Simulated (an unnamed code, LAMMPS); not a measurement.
# Glassy 40SiO2-28Al2O3-16Li2O-16SrO (mol %) (85 atoms) in motion, part 3 of 4

How do the atoms of glassy 40SiO2-28Al2O3-16Li2O-16SrO (mol %) (85 atoms) move, and what local order do they keep?

unnamed code; Kohn-Sham DFT, revPBE, PAW (set soft_2), plane waves.

The cell: 10 Si, 14 Al, 8 Li, 4 Sr and 49 O. The quench rate of 6 K/ps far exceeds what a furnace or splat quench reaches. The network of bonds at the start is that of the classical potential that made the cell. Only the Γ point is sampled, in a cell whose shortest periodic width is 10 Å.

So far, density (g/cm³): step 4 (local order late in the run) 2.79.

### Step 5. Single point at the last frame

The last frame is solved once more, with the analyses that the dynamics left out.

Contents of input.yaml:

```yaml
crystal:
  lattice:
    - [10.3272, 0.0, 0.0]
    - [0.0, 10.3272, 0.0]
    - [0.0, 0.0, 10.3272]
  atoms:
    - { symbol: Si, position: [0.69901, 0.33066, 0.30445] }
    - { symbol: Si, position: [0.89945, 0.54445, 0.9099] }
    - { symbol: Si, position: [0.27289, 0.29978, 0.83093] }
    - { symbol: Si, position: [0.1473, 0.51441, 0.11712] }
    - { symbol: Si, position: [0.26624, 0.72906, 0.95887] }
    - { symbol: Si, position: [0.22338, 0.27255, 0.45313] }
    - { symbol: Si, position: [0.77342, 0.99224, 0.84753] }
    - { symbol: Si, position: [0.83577, 0.67676, 0.43724] }
    - { symbol: Si, position: [0.92612, 0.93419, 0.5913] }
    - { symbol: Si, position: [0.55357, 0.99206, 0.47072] }
    - { symbol: Al, position: [0.30269, 0.56864, 0.69053] }
    - { symbol: Al, position: [0.20582, 0.82109, 0.5786] }
    - { symbol: Al, position: [0.84607, 0.09881, 0.38215] }
    - { symbol: Al, position: [0.46736, 0.45365, 0.3519] }
    - { symbol: Al, position: [0.7545, 0.26668, 0.95079] }
    - { symbol: Al, position: [0.51218, 0.08782, 0.21897] }
    - { symbol: Al, position: [0.5578, 0.84709, 0.03046] }
    - { symbol: Al, position: [0.72601, 0.6106, 0.15171] }
    - { symbol: Al, position: [0.94243, 0.07476, 0.08621] }
    - { symbol: Al, position: [0.45736, 0.31923, 0.05926] }
    - { symbol: Al, position: [0.10682, 0.54773, 0.43625] }
    - { symbol: Al, position: [0.53894, 0.67227, 0.52443] }
    - { symbol: Al, position: [0.36538, 0.06995, 0.65183] }
    - { symbol: Al, position: [0.21203, 0.21151, 0.16354] }
    - { symbol: Li, position: [0.04916, 0.73189, 0.78746] }
    - { symbol: Li, position: [0.04145, 0.30202, 0.98386] }
    - { symbol: Li, position: [0.38858, 0.78891, 0.37448] }
    - { symbol: Li, position: [0.43297, 0.60969, 0.1454] }
    - { symbol: Li, position: [0.7271, 0.88878, 0.25421] }
    - { symbol: Li, position: [0.47733, 0.78754, 0.76456] }
    - { symbol: Li, position: [0.25152, 0.03288, 0.41108] }
    - { symbol: Li, position: [0.92086, 0.34802, 0.21243] }
    - { symbol: Sr, position: [0.56344, 0.29918, 0.71567] }
    - { symbol: Sr, position: [0.95997, 0.38309, 0.66663] }
    - { symbol: Sr, position: [0.15673, 0.00701, 0.86643] }
    - { symbol: Sr, position: [0.04845, 0.83758, 0.23508] }
    - { symbol: O, position: [0.71139, 0.6433, 0.52932] }
    - { symbol: O, position: [0.19442, 0.6317, 0.56848] }
    - { symbol: O, position: [0.45462, 0.621, 0.38878] }
    - { symbol: O, position: [0.52245, 0.08985, 0.58904] }
    - { symbol: O, position: [0.32171, 0.90808, 0.67565] }
    - { symbol: O, position: [0.03427, 0.52198, 0.00193] }
    - { symbol: O, position: [0.74775, 0.1454, 0.82146] }
    - { symbol: O, position: [0.10975, 0.11005, 0.07742] }
    - { symbol: O, position: [0.13895, 0.36504, 0.16492] }
    - { symbol: O, position: [0.90388, 0.98106, 0.94655] }
    - { symbol: O, position: [0.17875, 0.17982, 0.32493] }
    - { symbol: O, position: [0.36885, 0.17239, 0.80306] }
    - { symbol: O, position: [0.10983, 0.58788, 0.25976] }
    - { symbol: O, position: [0.51256, 0.83973, 0.50758] }
    - { symbol: O, position: [0.45819, 0.62973, 0.66311] }
    - { symbol: O, position: [0.83685, 0.40069, 0.87302] }
    - { symbol: O, position: [0.62609, 0.2132, 0.21849] }
    - { symbol: O, position: [0.40078, 0.81172, 0.95184] }
    - { symbol: O, position: [0.69893, 0.0084, 0.41005] }
    - { symbol: O, position: [0.068, 0.89178, 0.66812] }
    - { symbol: O, position: [0.81065, 0.6239, 0.00306] }
    - { symbol: O, position: [0.116, 0.37686, 0.49036] }
    - { symbol: O, position: [0.14371, 0.82055, 0.99354] }
    - { symbol: O, position: [0.89875, 0.01561, 0.24231] }
    - { symbol: O, position: [0.64951, 0.9161, 0.89246] }
    - { symbol: O, position: [0.24953, 0.15469, 0.55905] }
    - { symbol: O, position: [0.93438, 0.5588, 0.46807] }
    - { symbol: O, position: [0.58386, 0.96243, 0.1482] }
    - { symbol: O, position: [0.60963, 0.38115, 0.42958] }
    - { symbol: O, position: [0.59486, 0.3111, 0.95903] }
    - { symbol: O, position: [0.20393, 0.85195, 0.40994] }
    - { symbol: O, position: [0.80731, 0.70397, 0.28343] }
    - { symbol: O, position: [0.82399, 0.92232, 0.71028] }
    - { symbol: O, position: [0.44085, 0.02702, 0.36423] }
    - { symbol: O, position: [0.23295, 0.65757, 0.82335] }
    - { symbol: O, position: [0.88565, 0.22911, 0.05794] }
    - { symbol: O, position: [0.31801, 0.40528, 0.71075] }
    - { symbol: O, position: [0.37734, 0.17242, 0.13384] }
    - { symbol: O, position: [0.31751, 0.35777, 0.97074] }
    - { symbol: O, position: [0.74823, 0.4585, 0.22332] }
    - { symbol: O, position: [0.91706, 0.8133, 0.483] }
    - { symbol: O, position: [0.58346, 0.69618, 0.10459] }
    - { symbol: O, position: [0.93768, 0.07657, 0.52306] }
    - { symbol: O, position: [0.48972, 0.43444, 0.17745] }
    - { symbol: O, position: [0.27615, 0.59636, 0.06631] }
    - { symbol: O, position: [0.34652, 0.35715, 0.41492] }
    - { symbol: O, position: [0.83236, 0.26951, 0.36268] }
    - { symbol: O, position: [0.94143, 0.60213, 0.77202] }
    - { symbol: O, position: [0.12005, 0.2717, 0.82006] }
kpoints:
  mp_grid: { grid: [1, 1, 1] }
hamiltonian:
  xc: revpbe
scf:
  occupations: { method: fermi_dirac, width: 0.025 }
output:
  forces: true
  stress: true
  populations: true
  dos:
    method: { smearing: { sigma: 0.15 } }
    de: 0.1
    projected: { site_lists: { Al: [Al], Li: [Li], O: [O], Si: [Si], Sr: [Sr] } }
  eigenvalues: true
  write_density: true
  write_potential: true
  volumetric_format: npy
  elf: true
```

Started as:

```console
$ dft run input.yaml --threads 4 --pin off --max-ram 8192MiB --backend cpu --events-out ev --progress --plain --runs-dir out
```

Numbers of over 12 decimals in the logs are rounded to 6 here.

The log of the run:

```text
[...]
Crystal: 85 atoms, lattice volume = 1101.407 Å³
Basis set: ecut = 420 eV, 21559 PW (Γ), exchange–correlation on 144×144×144 points (8 copies of the dense FFT grid, shifted against one another)
Bands: 305, of which v1, the nominal top of the filled ones, is band 220 counted from 1 (219 counted from 0)
Symmetry: 1 space group operations
[...]
k-points: 1
[...]
SCF iter   1: F=—  HF=-57749.076426 eV  |F-HF|=—  |Δ(HF+E_count)|=         —  Δρ=3.62e-3  dr2=1.61e-1  ethr=1.77e-3  ⟨swp⟩=7.0  Hψ=1553  notcnv=0  defer=53
[...]
SCF iter  10: F=-57749.078073 eV  HF=-57749.078073 eV  |F-HF|=1.11e-8  |Δ(HF+E_count)|=   8.12e-8  Δρ=1.72e-6  dr2=2.94e-8  ethr=2.27e-11  ⟨swp⟩=20.0  Hψ=2846  notcnv=0
SCF 1 converged in 10 iterations: F = -57749.078073 eV  dr2 = 2.94e-8
[...]
SCF converged after 10 iterations
Free energy (F): -57749.078073 eV
[...]
Internal energy: -57749.078073 eV  (E = F + TS)
E sigma→0 (E₀):  -57749.078073 eV
Fermi energy:    5.824470 eV
[...]
--- Forces (eV/Å), atoms counted from 1 ---
  atom   1  Si    -1.94061544     0.35036155     0.37793998
  atom   2  Si     0.75511377    -0.32584091    -0.58362712
  atom   3  Si     0.38847380     1.41773031    -1.46590656
  atom   4  Si    -1.29070256     0.84660562     0.78308703
  atom   5  Si    -0.64513409    -1.14422507     0.57114979
  atom   6  Si     0.60287083    -1.90247498    -1.33844862
  atom   7  Si     2.19261158    -0.51047394    -0.57887873
  atom   8  Si    -0.83426086    -0.21729025     1.94321985
  atom   9  Si     1.53255954    -1.41361241     0.82227749
  atom  10  Si    -0.05393015    -1.65317587    -0.16085238
  atom  11  Al     0.12740213     1.04000092     0.25861810
  atom  12  Al    -0.70582555    -0.01120181    -0.71529535
  atom  13  Al    -0.46185365     0.28660338    -0.24644035
  atom  14  Al     0.58067094    -0.67747985    -0.58721554
[...]
atom  84  O     -0.03554853    -0.63845684     0.16764443
  atom  85  O     -0.26574903    -0.44827986     0.17659448
  max |Σ_I F_I| component: 1.47e-4 eV/Å
--- Stress (GPa, compression-positive) ---
        3.475387      -1.488996      -1.449609
       -1.488999       2.153002      -0.212295
       -1.449607      -0.212292       1.141019
  P = ⅓ Tr σ = 2.2565 GPa (22.565 kbar)
--- Band table (eV) ---
[...]
--- Löwdin populations: 85 sites ---
  site symbol       q [e]
     0     Si      2.3423
     1     Si      2.3621
     2     Si      2.4050
[...]
84      O      7.0049
  spilling = 0.011063 (of n_electrons = 440.000000)
```

Elapsed: 14 s, on 4 threads of Arm Neoverse V2, shared host; peak memory 1.3 GiB; 53 s of CPU time.

The run gave:

| Item | Value |
| --- | --- |
| free energy | -57749.0781 eV |
| free energy per atom | -679.4009 eV/atom |
| SCF cycles | 10 |
| pressure | 2.256 GPa |
| r.m.s. force component | 0.7512 eV/Å |
| longest force | 2.806 eV/Å |
| Fermi energy | 5.824 eV |
| gap (highest filled to lowest empty level) | 4.002 eV |
| spilling of the projection | 0.01106 |

Length of the force by element:

```
element  coordination  atoms  mean length of the force (eV/Å)  spread  least   most
     Al           all     14                             1.16   0.511  0.582   2.35
     Li           all      8                            0.469   0.239  0.239  0.919
      O           all     49                             1.14   0.553  0.145   2.81
     Si           all     10                             1.90   0.417   1.01   2.40
     Sr           all      4                            0.704   0.335  0.422   1.27
```

Löwdin charges by element (they lack the spilled electrons, 0.057 e an atom on average):

```
element  coordination  atoms  mean charge (e)  spread  least    most
     Al           all     14             1.29  0.0434   1.22    1.35
     Li           all      8            0.826  0.0165  0.806   0.854
      O           all     49           -0.897  0.0615  -1.09  -0.786
     Si           all     10             1.67  0.0393   1.59    1.72
     Sr           all      4             1.87  0.0103   1.86    1.88
```

States in the cell by windows of 1 eV, zero at the Fermi level; the larger projections on atomic orbitals stand beside the total:

```
from (eV)  to (eV)  total   O p  Al p
      -14      -11    0.0   0.0   0.0
      -11      -10    3.0   1.9   0.0
      -10       -9    7.4   5.1   0.1
       -9       -8   10.8   7.6   0.3
       -8       -7   22.6  17.1   0.8
       -7       -6   33.6  26.2   2.1
       -6       -5   45.4  37.5   3.0
       -5       -4   57.5  51.7   1.9
       -4       -3   67.9  64.1   0.9
       -3       -2   44.5  42.6   0.5
       -2       -1    1.5   1.4   0.0
       -1        1    0.0   0.0   0.0
        1        2    1.2   0.0   0.0
        2        3    0.9   0.0   0.0
        3        4    9.8   0.9   1.5
        4        5   25.6   2.3   4.5
```

Between -26 and -14 eV lie 122 more states.

The stored curve holds about 416 of the 440 electrons; the rest, give or take the few that broadening carries across the Fermi level, lie in deeper levels below its range.

The levels nearest the highest filled one (over half full), pooled over k-points and spins:

```
level less the highest filled one (eV)  occupation
                                -0.388           2
                                -0.312           2
                                -0.150           2
                                -0.113           2
                                 -0.05           2
                                     0           2
                                  4.00           0
                                  5.19           0
                                  5.59           0
                                  5.72           0
                                  5.93           0
                                  5.96           0
```

ELF in the ac plane at fractional y = 0.300, with atoms of Si and Al and Li and Sr and O within 0.2 Å of it. It is the smooth field of the valence electrons, not physical close to the nuclei.

Ten even steps from '_' (0.01 × 1e-1) to '@' (9.44 × 1e-1), each cell a mean:
```
##@@**______::**%%%%%%##--..++%%##==##%%++______..::::..__
..::..----::::++%%%%##++::..==##%%##%%%%==____::--::..____
..==##%%##**--::==++==::____..++######++::__::==++==::____
--##%%####%%++..::..::..______..::::::..____..--====--____
::##%%####%%++......::..____--**##**--________..::::..____
__--##%%%%**==::::--::..__::##%%##%%%%==______________....
--..::++++::..::----::..__--%%**..==%%##..________..++####
##::__________..::--::..__--%%%%**##@@##::________==##%%%%
##::______________....____..**%%%%%%##--__________==##%%%%
--__......__________________..----::..____________..==****
__::==++==--......____________________________________..__
..++######++::..::------::____..--++++--..____....________
::++####%%++....++######++..__--**####++..__::++**++::____
__--==++++::..::##%%%%%%**::__--**####++::..++%%%%%%**::__
____....::::..--**%%%%%%**::__::++****++::==##%%%%%%%%++__
________..::::..--++****==..__..::----::..==%%%%##%%%%++..
________......____..::..________..::--::..::**%%%%%%**::__
____..........__________________::++##**::..--====::..____
__::==++**++--..________________::++##**==::....____--==__
__--**%%%%%%**::__............__..==++==::..________....__
__::**%%%%%%**::__..::::........__..::..______..--==--::..
__..--++**++--..__......________....________..==**%%%%##--
______..::....::====--..______--**++++==::__::++##%%%%##--
++@@++______::++##%%##**..__--%%%%%%%%%%++..__--++****++..
```
Columns run along a (10.3 Å), rows up along c (10.3 Å). Atoms in or near the plane, at fractional coordinates: Si at (0.27, 0.83), Al at (0.46, 0.06), Li at (0.04, 0.98), Sr at (0.56, 0.72), O at (0.59, 0.96).

Valence density in the ac plane at fractional y = 0.300, with atoms of Si and Al and Li and Sr and O within 0.2 Å of it. It is the smooth field of the valence electrons, not physical close to the nuclei.

Values in e/Å³, 13 rows by 16 columns, each cell a mean:
```
2.6 1.3 0.1 0.2 1.0 1.4 0.4 0.2 1.1 5.2 2.5 0.3 0.1 0.2 0.2 0.1
0.2 1.3 1.6 0.5 0.3 0.4 0.2 0.1 0.3 0.8 0.5 0.1 0.2 0.3 0.1 0.0
0.3 2.5 3.0 0.7 0.2 0.3 0.2 0.2 0.8 1.1 0.3 0.1 0.1 0.1 0.1 0.1
0.3 0.3 0.3 0.2 0.2 0.3 0.1 0.5 2.3 2.3 1.1 0.1 0.0 0.0 0.2 0.5
0.4 0.1 0.0 0.0 0.1 0.1 0.1 0.2 1.2 1.4 0.4 0.0 0.0 0.0 0.4 0.9
0.1 0.2 0.2 0.1 0.1 0.1 0.0 0.0 0.1 0.1 0.0 0.0 0.0 0.0 0.1 0.1
0.1 0.5 0.8 0.3 0.3 0.5 0.2 0.0 0.1 0.2 0.2 0.1 0.1 0.1 0.0 0.0
0.0 0.2 0.4 0.2 0.7 1.7 0.8 0.1 0.1 0.5 0.5 0.2 0.8 1.9 0.6 0.1
0.0 0.0 0.1 0.2 0.2 0.4 0.2 0.1 0.1 0.2 0.3 0.3 1.5 3.4 1.0 0.1
0.0 0.1 0.2 0.2 0.1 0.0 0.0 0.0 0.1 0.3 0.6 0.3 0.3 0.3 0.3 0.1
0.1 0.5 1.2 0.5 0.1 0.1 0.1 0.1 0.1 0.3 0.4 0.2 0.1 0.1 0.4 0.2
0.1 0.3 0.6 0.3 0.1 0.1 0.2 0.1 0.1 0.1 0.1 0.1 0.1 0.3 0.5 0.2
1.6 0.8 0.1 0.1 0.4 0.7 0.3 0.1 0.5 1.4 0.7 0.2 0.1 0.5 0.7 0.3
```
Columns run along a (10.3 Å), rows up along c (10.3 Å). Atoms in or near the plane, at fractional coordinates: Si at (0.27, 0.83), Al at (0.46, 0.06), Li at (0.04, 0.98), Sr at (0.56, 0.72), O at (0.59, 0.96).

Mean Löwdin charges: Al +1.29, Li +0.83, O -0.90, Si +1.67, Sr +1.87 e (they miss 1.1 % of the electrons, so they add up to more than the cell's charge).

Local excerpt of 14 atoms (numbers count through the whole input) about O61, which bears the longest force; x, y, z are measured from there.

```
atom      x      y      z  distance (Å)  bonds  Löwdin charge (e)     Fx     Fy  Fz (eV/Å)
 O61   0.00   0.00   0.00          0.00      2              -0.85  -2.03  -1.64       1.02
 Si7   1.28   0.79  -0.46          1.57      4               1.72   2.19  -0.51      -0.58
Al17  -0.95  -0.71   1.43          1.85      4               1.31   0.26  -0.13      -1.15
Li30  -1.78  -1.33  -1.32          2.58      3               0.85  -0.25   0.36      -0.09
 O69   1.80   0.06  -1.88          2.61      2              -0.79  -0.61   0.46      -0.15
 O43   1.01   2.37  -0.73          2.68      3              -0.90  -0.14   1.14       0.04
 O46   2.63   0.67   0.56          2.77      3              -0.88  -0.54   0.01       0.10
 O64  -0.68   0.48   2.64          2.77      3              -0.96   0.50  -1.60      -0.74
 O54  -2.57  -1.08   0.61          2.85      3              -0.87   0.63   0.05       0.29
 O78  -0.68  -2.27   2.19          3.23      3              -0.96   0.59   0.14       0.49
 O57   1.66  -3.02   1.14          3.63      2              -0.85  -1.22   1.03       1.49
Al15   1.08   3.62   0.60          3.83      4               1.27   1.24   0.22       0.19
Li29   0.80  -0.28   3.74          3.83      4               0.83  -0.06   0.22       0.07
 O40  -1.31   1.79  -3.13          3.84      3              -0.89   0.39   0.54       1.29
```

The column of bonds counts only the pairs O-Al within 2.19 Å, O-Si within 2.12 Å, O-Li within 2.43 Å, O-Sr within 3.18 Å; other neighbours, such as metal atoms beside each other in a compound, aren't counted, and periodic images can show an atom twice.

(Part 3 of 4 ends here.)

[Logs are printed without paths, hosts, clocks, repeated set-up lines and the standing remarks that a program may print on its own settings, such as how far it seeks lower states.]

[Hosts, paths, dates, database ids (printed as entryN), source tags and the programs' standing remarks are cut or masked in the printed files.]
